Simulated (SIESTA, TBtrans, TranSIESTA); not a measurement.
# Green-function transport: K chain with one Li atom in line, part 5 of 5

Aim: the current through K chain with one Li atom in line as the bias grows, with the potential solved under bias. The current runs along the third cell vector; the first and last atoms are layers of the leads.

SIESTA 5.4.2, TranSIESTA 5.4.2 and TBtrans 5.4.2; PBE, numerical atomic orbitals (SZP), PseudoDojo norm-conserving files converted to PSML; Green functions with half-infinite leads (the session's first sound run).

So far, transmission at the Fermi level: step 4 (T(E) at 0 V) 0.925; step 8 (bias 0.5 V) 0.877; step 10 (bias 0.75 V) 0.763; step 12 (bias 1 V) 0.741; step 14 (bias 1.25 V) 0.547.

## (17) Transmission and current under bias, bias 1.5 V

This step: PBE, numerical atomic orbitals (SZP), PseudoDojo norm-conserving files converted to PSML; open system by non-equilibrium Green functions (TBtrans 5.4.2).

Contents of TBT.fdf:

```
TS.Voltage 1.5 eV
%block TBT.k
  1 0 0 0.0
  0 1 0 0.0
  0 0 1 0.0
%endblock TBT.k
%block TBT.Contour.line
  from -2.0125 eV to 2.0125 eV
  delta 0.025 eV
  method mid-rule
%endblock TBT.Contour.line
TBT.T.Bulk true
TBT.DOS.Gf true
TBT.T.Eig 3
TBT.Elecs.Eta 0.0001 eV
TBT.DOS.A true
TBT.Current.Orb true
%include DEV.fdf
```

Launch:

```console
$ OMP_NUM_THREADS=1 mpirun -n 4 tbtrans TBT.fdf > main.tbt1.5.out
```

The program printed:

```text
[set-up: chosen lines alone; mixer, timer, moment and ruler lines and repeats of a warning are left out throughout]
                           *  WELCOME TO TBtrans  *
reinit: Reading from file TBT.fdf
reinit: System Label: DEV
tbt: Number of transport k-points = 1
tbt: Electronic temperature (reference)             =  300.0000 K
tbt: Voltage                                        =    1.5000 Volts
tbt:           >> Electrodes <<
tbt: >> Left
tbt:   Chemical shift                               =    0.750000 eV
tbt:   Electronic temperature                       =  300.000000 K
[...]
tbt:   Chemical shift                               =   -0.750000 eV
tbt:   Electronic temperature                       =  300.000000 K
tbt:   Electrode self-energy imaginary Eta          =  0.1000E-03 eV
ts:              >> TBtrans contour <<
 Left principal cell is perfect!
 Right principal cell is perfect!
Region (5): [A]-device
  [ 3 -- 7 ]
  [ 1 -- 2 ]
  [ 3 -- 4 ]
  [ 8 -- 9 ]
  [ 6 -- 7 ]
Region (4): [TRI] device region
tbt: [memory] sum of electrode and sparse: 139.074 kB
tbt: Estimated file size of DEV.TBT.nc: 1.088 MB
[...]
Currents (ensure entire Fermi function window):
Left -> Right, V [V] / I [A]:  1.50000     V / 0.207161E-04 A
Left -> Right, V [V] / P [W]:  1.50000     V / -.608886E-05 W
```

The job ended after 0.64 s (4 MPI ranks of Arm Neoverse V2, shared host; peak memory 0.2 GiB).

One spin; bias 1.5 V; set to 0 where a lead has no channel. Transmission against energy, zero at the mean Fermi level:

| energy (eV) | transmission |
| --- | --- |
| -2.000 | 0 |
| -1.900 | 0 |
| -1.800 | 0 |
| -1.700 | 0 |
| -1.600 | 0 |
| -1.500 | 0 |
| -1.400 | 0 |
| -1.300 | 0 |
| -1.200 | 0 |
| -1.100 | 0 |
| -1.000 | 0 |
| -0.900 | 0 |
| -0.800 | 0 |
| -0.700 | 0 |
| -0.600 | 0 |
| -0.500 | 0 |
| -0.400 | 0 |
| -0.300 | 0 |
| -0.200 | 0 |
| -0.100 | 0 |
| 0.000 | 0 |
| 0.100 | 0 |
| 0.200 | 0.688 |
| 0.300 | 0.808 |
| 0.400 | 0.889 |
| 0.500 | 0.934 |
| 0.550 | 0.941 |
| 0.600 | 0.937 |
| 0.700 | 0.918 |
| 0.800 | 0.920 |
| 0.900 | 0.00283 |
| 1.000 | 3.3e-4 |
| 1.100 | 1.4e-4 |
| 1.200 | 1.1e-4 |
| 1.300 | 2.3e-4 |
| 1.400 | 0.177 |
| 1.500 | 0.234 |
| 1.600 | 0.264 |
| 1.700 | 0.282 |
| 1.800 | 0.293 |
| 1.900 | 0.299 |
| 2.000 | 0.301 |

The current is 41.4 μA for both spins, so I/V is 0.356 G0. TBtrans prints one spin, half of that. It rests on the potential of the step before, which overshoots the leads' levels, so it shares that doubt.

## (18) Comparing the runs

Results by setting:

| bias (V) | current (A, both spins) |
| --- | --- |
| 0.25 | 1.77e-5 |
| 0.5 | 3.42e-5 |
| 0.75 | 3.88e-5 |
| 1 | 4.23e-5 |
| 1.25 | 4.40e-5 |
| 1.5 | 4.14e-5 |

The runs together. Table of transmission by energy, zero at the mean Fermi level:

| energy (eV) | 0.25 | 0.5 | 0.75 | 1 | 1.25 | 1.5 |
| --- | --- | --- | --- | --- | --- | --- |
| -2.000 | 0 | 0 | 0 | 0 | 0 | 0 |
| -1.800 | 0 | 0 | 0 | 0 | 0 | 0 |
| -1.600 | 0 | 0 | 0 | 0 | 0 | 0 |
| -1.400 | 0 | 0 | 0 | 0 | 0 | 0 |
| -1.200 | 0 | 0 | 0 | 0 | 0 | 0 |
| -1.000 | 0 | 0 | 0 | 0 | 0 | 0 |
| -0.800 | 0 | 0 | 0 | 0 | 0 | 0 |
| -0.600 | 0 | 0 | 0 | 0 | 0 | 0 |
| -0.400 | 0.817 | 0 | 0 | 0 | 0 | 0 |
| -0.200 | 0.879 | 0.849 | 0.526 | 0 | 0 | 0 |
| 0.000 | 0.916 | 0.877 | 0.763 | 0.741 | 0.547 | 0 |
| 0.200 | 0.942 | 0.927 | 0.937 | 0.975 | 0.903 | 0.688 |
| 0.400 | 0.971 | 0.977 | 0.999 | 0.974 | 0.925 | 0.889 |
| 0.600 | 0.992 | 0.997 | 0.993 | 0.980 | 0.975 | 0.937 |
| 0.775 | 1.000 | 1.000 | 0.996 | 0.994 | 0.964 | 0.916 |
| 0.800 | 1.000 | 1.000 | 0.997 | 0.994 | 0.959 | 0.920 |
| 0.825 | 1.000 | 1.000 | 0.998 | 0.992 | 0.955 | 0.921 |
| 0.900 | 0.999 | 0.999 | 1.000 | 0.984 | 0.947 | 0.00283 |
| 1.000 | 0.996 | 0.998 | 0.997 | 0.973 | 0.00719 | 3.3e-4 |
| 1.200 | 0.988 | 0.997 | 0.955 | 8.8e-4 | 1.9e-4 | 1.1e-4 |
| 1.400 | 0.992 | 0.00204 | 3.7e-4 | 1.6e-4 | 1.8e-4 | 0.177 |
| 1.600 | 5.4e-4 | 2.6e-4 | 1.9e-4 | 0.135 | 0.236 | 0.264 |
| 1.800 | 0.813 | 1.62 | 0.221 | 0.255 | 0.277 | 0.293 |
| 1.825 | 0.830 | 1.25 | 0.222 | 0.257 | 0.278 | 0.295 |
| 1.975 | 0.933 | 0.911 | 0.527 | 0.229 | 0.270 | 0.301 |
| 2.000 | 0.951 | 0.912 | 0.486 | 0.216 | 0.266 | 0.301 |

## (19) Current against voltage

This step: PBE, numerical atomic orbitals (SZP), PseudoDojo norm-conserving files converted to PSML; open system by non-equilibrium Green functions (SIESTA post-processed).

The currents of all voltages are gathered, beside the estimate that a fixed zero-bias T(E) would give.

Table of current through one cell, both spins by bias:

| bias (V) | self-consistent (μA) | from the zero-bias transmission (μA) |
| --- | --- | --- |
| 0.000 | 0 | 0 |
| 0.250 | 17.7 | 17.9 |
| 0.500 | 34.2 | 35.6 |
| 0.750 | 38.8 | 52.8 |
| 1.000 | 42.3 | 68.9 |
| 1.250 | 44.0 | 82.5 |
| 1.500 | 41.4 | 92.8 |

## (20) Summary of results

| Property | Result |
| --- | --- |
| conductance, first run | 0.924 G₀ |
| current at 1.5 V, first run | 41.4 μA |

What this shows: The junction conducts 0.924 G0 at zero bias and carries 41.4 μA at 1.5 V. The junction passes 92 % of what the lead's channels allow, close to ballistic. At 1.5 V the self-consistent current is 0.45 times what the zero-bias transmission gives. The current falls with rising bias somewhere in the sweep (negative differential resistance); finite bands of thin leads often cause that. Under bias the potential overshoots the leads' levels inside the junction. The geometry stands as built, unrelaxed. The open region's charge is off by over 0.1 electron in 3 of the runs shown, so levels there can be shifted. The leads are evenly spaced chains of single atoms, an idealisation: real ones can dimerise or buckle, and some carry moments. Of the session's 24 records, 8 are not shown: repeated electrode runs and relaxations, cycles of the same form as earlier ones, some side tests of settings, or summaries that rest on unsound runs.

[Logs are printed without paths, hosts, clocks, repeated set-up lines and the standing remarks that a program may print on its own settings, such as how far it seeks lower states.]

[Hosts, paths, dates, database ids (printed as entryN), source tags and the programs' standing remarks are cut or masked in the printed files.]

[The hand estimate by Mott's formula is printed only where it lies within 25 % of the full integral.]
